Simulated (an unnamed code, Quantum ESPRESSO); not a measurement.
# 1T-CaF2, 2 layers, AB stacking in a field-effect set-up, part 2 of 8

Wanted: induced charge and band edges of 1T-CaF2, 2 layers, AB stacking beside a charged plate.

Quantum ESPRESSO 7.5; plane-wave DFT, LDA, GBRV ultrasoft pseudopotentials; geometry by the unnamed code with PAW datasets.

So far: Starting point; Geometry from the unnamed code.

## Step 3: Ground state: neutral sheet, no gate

The neutral sheet is the reference for densities and bands.

Level of this step: plane-wave DFT, LDA, GBRV ultrasoft pseudopotentials (Quantum ESPRESSO 7.5).

g0.in reads:

```
&control
  prefix = 'g0'
  outdir = './out'
  pseudo_dir = './pseudo'
  calculation = 'scf'
  tprnfor = .true.
  tefield = .true.
  dipfield = .true.
/
&system
  ibrav = 0
  nat = 6
  ntyp = 2
  ecutwfc = 40
  ecutrho = 200
  occupations = 'smearing'
  smearing = 'fd'
  degauss = 0.004
  edir = 3
  emaxpos = 0.188166
  eopreg = 0.01
  eamp = 0.0
  nbnd = 30
/
&electrons
  conv_thr = 1e-07
  mixing_beta = 0.4
  electron_maxstep = 120
  mixing_mode = 'local-TF'
/
ATOMIC_SPECIES
  F   18.9984  f_lda_v1.4.uspp.F.UPF
  Ca  40.0780  ca_lda_v1.uspp.F.UPF
CELL_PARAMETERS angstrom
  3.71760397327160 0.00000000000000 0.00000000000000
  -1.85880198663580 3.21953948206317 -0.00000000000000
  0.00000000000000 -0.00000000000000 28.97589045900000
ATOMIC_POSITIONS crystal
  F   0.666666666667 0.333333333333 0.412265980106
  Ca  0.000000000000 0.000000000000 0.443100215094
  F   0.333333333333 0.666666666667 0.472933245501
  F   0.000000000000 0.000000000000 0.527066751513
  Ca  0.333333333333 0.666666666667 0.556899780819
  F   0.666666666667 0.333333333333 0.587734026968
K_POINTS automatic
  12 12 1 0 0 0
```

Launch:

```
$ OMP_NUM_THREADS=1 mpirun -n 4 pw.x -nk 4 -in g0.in > g0.out
```

Output:

```text
Program PWSCF v.7.5 starts
[citation notice left out]

     Parallel version (MPI & OpenMP), running on       4 processor cores
     Number of MPI processes:                 4
     Threads/MPI process:                     1

     MPI processes distributed on     1 nodes
[...]
Current dimensions of program PWSCF are:
     Max number of different atomic species (ntypx) = 10
     Max number of k-points (npk) =  40000
     Max angular momentum in pseudopotentials (lmaxx) =  4
     Presently no symmetry can be used with electric field

     K-points division:     npool     =       4
     Subspace diagonalization in iterative solution of the eigenvalue problem:
     a serial algorithm will be used

     G-vector sticks info
     --------------------
     sticks:   dense  smooth     PW     G-vecs:    dense   smooth      PW
     Sum         673     547    169               111679    79967   14669

     Using Slab Decomposition

     bravais-lattice index     =            0
     lattice parameter (alat)  =       7.0253  a.u.
     unit-cell volume          =    2340.4010 (a.u.)^3
     number of atoms/cell      =            6
     number of atomic types    =            2
     number of electrons       =        48.00
     number of Kohn-Sham states=           30
     kinetic-energy cutoff     =      40.0000  Ry
     charge density cutoff     =     200.0000  Ry
     scf convergence threshold =      1.0E-07
     mixing beta               =       0.4000
     number of iterations used =            8  local-TF  mixing
     Exchange-correlation= SLA  PZ   NOGX NOGC
                           (   1   1   0   0   0   0   0)

     celldm(1)=   7.025253  celldm(2)=   0.000000  celldm(3)=   0.000000
     celldm(4)=   0.000000  celldm(5)=   0.000000  celldm(6)=   0.000000

     crystal axes: (cart. coord. in units of alat)
               a(1) = (   1.000000   0.000000   0.000000 )
               a(2) = (  -0.500000   0.866025  -0.000000 )
               a(3) = (   0.000000  -0.000000   7.794238 )

     reciprocal axes: (cart. coord. in units 2 pi/alat)
               b(1) = (  1.000000  0.577350  0.000000 )
               b(2) = ( -0.000000  1.154701  0.000000 )
               b(3) = ( -0.000000  0.000000  0.128300 )

     PseudoPot. # 1 for F  read from file:
     ./pseudo/f_lda_v1.4.uspp.F.UPF
     Pseudo is Ultrasoft, Zval =  7.0
     Generated by new atomic code, or converted to UPF format
     Using radial grid of  799 points,  4 beta functions with:
                l(1) =   0
                l(2) =   0
                l(3) =   1
                l(4) =   1
     Q(r) pseudized with  8 coefficients,  rinner =    0.950   0.950   0.950

     PseudoPot. # 2 for Ca read from file:
     ./pseudo/ca_lda_v1.uspp.F.UPF
     Pseudo is Ultrasoft + core correction, Zval = 10.0
     Generated by new atomic code, or converted to UPF format
     Using radial grid of  845 points,  6 beta functions with:
                l(1) =   0
                l(2) =   0
                l(3) =   1
                l(4) =   1
                l(5) =   2
                l(6) =   2
     Q(r) pseudized with  8 coefficients,  rinner =    1.500   1.500   1.500
                                                       1.500   1.500

     atomic species   valence    mass     pseudopotential
     F                 7.00    18.99840     F ( 1.00)
     Ca               10.00    40.07800     Ca( 1.00)

     No symmetry found

   Cartesian axes

     site n.     atom                  positions (alat units)
         1        F      tau(   1) = (   0.5000000   0.2886751   3.2132992  )
         2        Ca     tau(   2) = (   0.0000000   0.0000000   3.4536286  )
         3        F      tau(   3) = (  -0.0000000   0.5773503   3.6861543  )
         4        F      tau(   4) = (   0.0000000   0.0000000   4.1080837  )
         5        Ca     tau(   5) = (  -0.0000000   0.5773503   4.3406095  )
         6        F      tau(   6) = (   0.5000000   0.2886751   4.5809389  )

     number of k points=    74  Fermi-Dirac smearing, width (Ry)=  0.0040
                       cart. coord. in units 2pi/alat
        k(    1) = (   0.0000000   0.0000000   0.0000000), wk =   0.0138889
        k(    2) = (   0.0000000   0.0962250   0.0000000), wk =   0.0277778
        k(    3) = (   0.0000000   0.1924501   0.0000000), wk =   0.0277778
        k(    4) = (   0.0000000   0.2886751   0.0000000), wk =   0.0277778
        k(    5) = (   0.0000000   0.3849002   0.0000000), wk =   0.0277778
        k(    6) = (   0.0000000   0.4811252   0.0000000), wk =   0.0277778
        k(    7) = (   0.0000000  -0.5773503   0.0000000), wk =   0.0138889
        k(    8) = (   0.0833333   0.0481125   0.0000000), wk =   0.0277778
        k(    9) = (   0.0833333   0.1443376   0.0000000), wk =   0.0277778
        k(   10) = (   0.0833333   0.2405626   0.0000000), wk =   0.0277778
[...]
k(   74) = (  -0.5000000  -0.8660254   0.0000000), wk =   0.0138889

     Dense  grid:   111679 G-vectors     FFT dimensions: (  32,  32, 250)

     Smooth grid:    79967 G-vectors     FFT dimensions: (  30,  30, 225)

     Initial potential from superposition of free atoms

     starting charge      47.9905, renormalised to      48.0000

     negative rho (up, down):  4.870E-04 0.000E+00

     Adding external electric field

     Computed dipole along edir(3) :
        Dipole                0.0000 Ry au,          0.0000 Debye
        Dipole field          0.0000 Ry au,

        Potential amp.       -0.0000 Ry
        Total length         54.2089 bohr

     Starting wfcs are   36 randomized atomic wfcs

     Self-consistent Calculation

     iteration #  1     ecut=    40.00 Ry     beta= 0.40
     Davidson diagonalization with overlap
     ethr =  1.00E-02,  avg # of iterations =  2.0

     negative rho (up, down):  1.789E-08 0.000E+00

     Adding external electric field

     Computed dipole along edir(3) :
        Dipole               -0.0756 Ry au,         -0.1923 Debye
        Dipole field         -0.0004 Ry au,

        Potential amp.        0.0440 Ry
        Total length         54.2089 bohr

     total energy              =    -345.13793541 Ry
     estimated scf accuracy    <       0.75811828 Ry

     iteration #  2     ecut=    40.00 Ry     beta= 0.40
[...]
total energy              =    -345.12133145 Ry
     estimated scf accuracy    <       0.00072599 Ry

     iteration # 14     ecut=    40.00 Ry     beta= 0.40
[...]
c_bands:  1 eigenvalues not converged
     c_bands:  1 eigenvalues not converged
[...]
negative rho (up, down):  2.138E-03 0.000E+00

[...]
Dipole               -0.0629 Ry au,         -0.1598 Debye
[...]
total energy              =    -345.12112174 Ry
     estimated scf accuracy    <       0.00055751 Ry

[...]
iteration # 17     ecut=    40.00 Ry     beta= 0.40
[...]
negative rho (up, down):  2.219E-03 0.000E+00

[...]
Dipole               -0.0169 Ry au,         -0.0429 Debye
[...]
total energy              =    -345.12107620 Ry
     estimated scf accuracy    <       0.00005452 Ry

     iteration # 18     ecut=    40.00 Ry     beta= 0.40
[...]
negative rho (up, down):  1.287E-03 0.000E+00

[...]
Dipole               -0.0018 Ry au,         -0.0045 Debye
[...]
total energy              =    -345.12107958 Ry
     estimated scf accuracy    <       0.00003013 Ry

     iteration # 19     ecut=    40.00 Ry     beta= 0.40
[...]
negative rho (up, down):  8.959E-04 0.000E+00

[...]
Dipole                0.0025 Ry au,          0.0064 Debye
[...]
total energy              =    -345.12107841 Ry
     estimated scf accuracy    <       0.00000558 Ry

     iteration # 20     ecut=    40.00 Ry     beta= 0.40
[...]
negative rho (up, down):  5.331E-04 0.000E+00

[...]
Dipole                0.0002 Ry au,          0.0006 Debye
[...]
total energy              =    -345.12107833 Ry
     estimated scf accuracy    <       0.00000266 Ry

     iteration # 21     ecut=    40.00 Ry     beta= 0.40
[...]
negative rho (up, down):  5.426E-04 0.000E+00

[...]
Dipole               -0.0001 Ry au,         -0.0002 Debye
[...]
total energy              =    -345.12107838 Ry
     estimated scf accuracy    <       0.00000092 Ry

     iteration # 22     ecut=    40.00 Ry     beta= 0.40
[...]
negative rho (up, down):  5.370E-04 0.000E+00

[...]
Dipole                0.0001 Ry au,          0.0002 Debye
[...]
total energy              =    -345.12107850 Ry
     estimated scf accuracy    <       0.00000039 Ry

     iteration # 23     ecut=    40.00 Ry     beta= 0.40
[...]
negative rho (up, down):  4.917E-04 0.000E+00

[...]
Dipole                0.0013 Ry au,          0.0033 Debye
[...]
total energy              =    -345.12107831 Ry
     estimated scf accuracy    <       0.00000018 Ry

     iteration # 24     ecut=    40.00 Ry     beta= 0.40
[...]
negative rho (up, down):  3.940E-04 0.000E+00

[...]
Dipole               -0.0005 Ry au,         -0.0013 Debye
[...]
End of self-consistent calculation

          k = 0.0000 0.0000 0.0000 (  9933 PWs)   bands (ev):

   -41.6166 -41.6011 -25.8555 -25.1559 -24.8791 -24.8270 -22.7922 -22.7922
   -22.7749 -22.7749 -22.6368 -22.3530  -8.0947  -7.9930  -7.9930  -7.5505
    -7.5505  -7.2365  -6.5666  -6.4917  -6.4917  -6.3491  -6.3039  -6.3039
     0.8263   1.4175   2.4425   2.7095   2.7771   3.0298

          k = 0.0000 0.0962 0.0000 (  9919 PWs)   bands (ev):

   -41.6139 -41.5989 -25.8571 -25.2032 -24.9016 -24.8264 -22.7977 -22.7796
   -22.7615 -22.7300 -22.6339 -22.3745  -8.1060  -7.9789  -7.9723  -7.5162
    -7.5125  -7.2837  -6.5836  -6.5207  -6.5156  -6.3185  -6.3110  -6.2972
     0.9729   1.5138   2.5234   2.7069   2.8721   2.9947

          k = 0.0000 0.1925 0.0000 (  9958 PWs)   bands (ev):

   -41.6065 -41.5929 -25.8645 -25.3248 -24.9507 -24.8248 -22.8126 -22.7925
   -22.7673 -22.6069 -22.5738 -22.4120  -8.1296  -7.9402  -7.9395  -7.4589
    -7.4068  -7.3653  -6.6952  -6.5742  -6.4973  -6.3383  -6.2865  -6.2459
     1.3677   1.7851   2.4922   2.8862   2.9083   3.1821

          k = 0.0000 0.2887 0.0000 (  9968 PWs)   bands (ev):

   -41.5963 -41.5848 -25.8822 -25.4764 -24.9891 -24.8265 -22.8327 -22.8268
   -22.8102 -22.5991 -22.4441 -22.3284  -8.1905  -7.9466  -7.8870  -7.4542
    -7.3407  -7.2537  -6.8038  -6.6434  -6.4294  -6.3923  -6.2820  -6.1730
     1.9040   2.1702   2.3304   2.8483   3.3278   3.3776

          k = 0.0000 0.3849 0.0000 (  9996 PWs)   bands (ev):

   -41.5858 -41.5769 -25.9072 -25.6169 -24.9925 -24.8395 -22.8825 -22.8525
   -22.8278 -22.7017 -22.2903 -22.1877  -8.3425  -7.9200  -7.8348  -7.4735
    -7.2858  -7.0793  -6.7808  -6.7033  -6.4734  -6.3670  -6.3241  -6.1057
     2.1855   2.4345   2.5624   2.8815   3.4821   3.5750

          k = 0.0000 0.4811 0.0000 (  9976 PWs)   bands (ev):

   -41.5778 -41.5715 -25.9276 -25.7163 -24.9623 -24.8695 -22.9060 -22.8669
   -22.8407 -22.8004 -22.1823 -22.0859  -8.4888  -7.8629  -7.7977  -7.5524
    -7.1974  -6.9107  -6.7414  -6.6717  -6.5760  -6.4494  -6.2597  -6.0912
     2.1017   2.5767   2.9796   3.0253   3.5983   3.7618

[...]
the Fermi energy is    -1.3894 ev

!    total energy              =    -345.12107821 Ry
     estimated scf accuracy    <       0.00000009 Ry
     smearing contrib. (-TS)   =       0.00000000 Ry
     internal energy E=F+TS    =    -345.12107821 Ry

     The total energy is F=E-TS. E is the sum of the following terms:
     one-electron contribution =   -3916.34527710 Ry
     hartree contribution      =    1966.18864880 Ry
     xc contribution           =     -60.37232858 Ry
     ewald contribution        =    1665.40787866 Ry
     electric field correction =       0.00000000 Ry

     convergence has been achieved in  24 iterations

     negative rho (up, down):  3.940E-04 0.000E+00

     Forces acting on atoms (cartesian axes, Ry/au):

     atom    1 type  1   force =     0.00000026    0.00000025    0.01692322
     atom    2 type  2   force =    -0.00000015    0.00000047    0.00677627
     atom    3 type  1   force =    -0.00000006   -0.00000034   -0.00216342
     atom    4 type  1   force =     0.00000021   -0.00000001    0.00210552
     atom    5 type  2   force =     0.00000010   -0.00000023   -0.00667569
     atom    6 type  1   force =    -0.00000035   -0.00000014   -0.01696590

     Total force =     0.025958     Total SCF correction =     0.000950

[...]
=------------------------------------------------------------------------------=
   JOB DONE.
=------------------------------------------------------------------------------=
[key lines of the parts left out:]
Dipole field         -0.0000 Ry au,
```

Numbers from this step:

- free energy: -4695.6115 eV
- Fermi energy: -1.389 eV
- dipole along the normal: -2.71e-4 e·Å
- valence top, on the run's zero: -6.091 eV
- conduction bottom, on the run's zero: 0.8263 eV
- gap by band count: 6.918 eV

The run needed 24 iterations to bring the estimated error under 1e-07 Ry.

## Step 4: Valence density

plot_num = 0 writes the valence density.

g0.rho.in reads:

```
&inputpp
  prefix = 'g0'
  outdir = './out'
  filplot = 'g0.rho.dat'
  plot_num = 0
/
```

Launch:

```
$ OMP_NUM_THREADS=1 mpirun -n 4 pp.x -in g0.rho.in > g0.rho.out
```

Output:

```text
[banner, memory and clock lines left out]
Program POST-PROC v.7.5 starts

          URL

     ./out/g0.save/

     IMPORTANT: XC functional enforced from input :
     Exchange-correlation= PZ
                           (   1   1   0   0   0   0   0)
     Any further DFT definition will be discarded
     Please, verify this is what you really want

     negative rho (up, down):  3.940E-04 0.000E+00

     Adding external electric field

     Computed dipole along edir(3) :
        Dipole               -0.0005 Ry au,         -0.0013 Debye
        Dipole field         -0.0000 Ry au,

        Potential amp.        0.0003 Ry
        Total length         54.2089 bohr

     Calling punch_plot, plot_num =   0
     Writing data to file  g0.rho.dat
     Message from routine chdens:
     namelist plot not found or invalid, exiting
```

Numbers from this step:

```
electrons by integration : 48.00 e
```

The valence density, planar mean oscillates, so the rows of the table below give means over windows of 1.62 Å about each position, cut where the curve ends. Its maxima inside the range that stand out by 2 % of the span (Å: e/Å³): 12.1: 0.820, 13.7: 0.840, 15.3: 0.840, 16.9: 0.820. Its minima: 12.4: 0.705, 14.5: 0.159, 16.6: 0.705.

Mean over planes. Table of valence density, planar mean by z; means over each step:

```tsv
z (Å)	valence density, planar mean (e/Å³)
8.91	6.8e-5
10.53	0.0247
12.15	0.650
13.77	0.573
15.39	0.637
17.01	0.579
18.63	0.0121
20.25	3.7e-5
```

Valence density in the ca plane at fractional y = 0.000, with atoms of Ca and F within 0.2 Å of it. It is the smooth field of the valence electrons, not physical close to the nuclei.

Ten steps, logarithmic in the rise over the least value, from '0' (0 e/Å³) to '9' (13 e/Å³), each cell a mean:
```
00000000000000000000137776314797410000000000
00000000000000000000025664112455310000000000
00000000000000000000012221101122111000000000
00000000000000000000111111110001111110000000
00000000000000000000111111110001222210000000
00000000000000000000111111110001122110000000
00000000000000000000011111100111111100000000
00000000000000000000013443111343210000000000
00000000000000000000136775213676410000000000
00000000000000000000147776324898520000000000
```
Columns run along c (16.0 Å, from fractional 0.15 to 0.70 of the cell), rows up along a (3.7 Å). Atoms in or near the plane, at fractional coordinates: Ca at (0.44, 0.00), F at (0.53, 0.00).

## Step 5: Potential by pp.x

The neutral sheet's potential is written as the reference.

g0.pot.in reads:

```
&inputpp
  prefix = 'g0'
  outdir = './out'
  filplot = 'g0.pot.dat'
  plot_num = 11
/
```

Launch:

```
$ OMP_NUM_THREADS=1 mpirun -n 4 pp.x -in g0.pot.in > g0.pot.out
```

[end of part 2 of 8]

[Logs are printed without paths, hosts, clocks, repeated set-up lines and the standing remarks that a program may print on its own settings, such as how far it seeks lower states.]

[Hosts, paths, dates, database ids (printed as entryN), source tags and the programs' standing remarks are cut or masked in the printed files.]

[Maps of the electrostatic potential energy from the unnamed code leave out the sawtooth potential of an applied field or a dipole correction, so their vacuum need not be flat; planar profiles and work functions include it.]
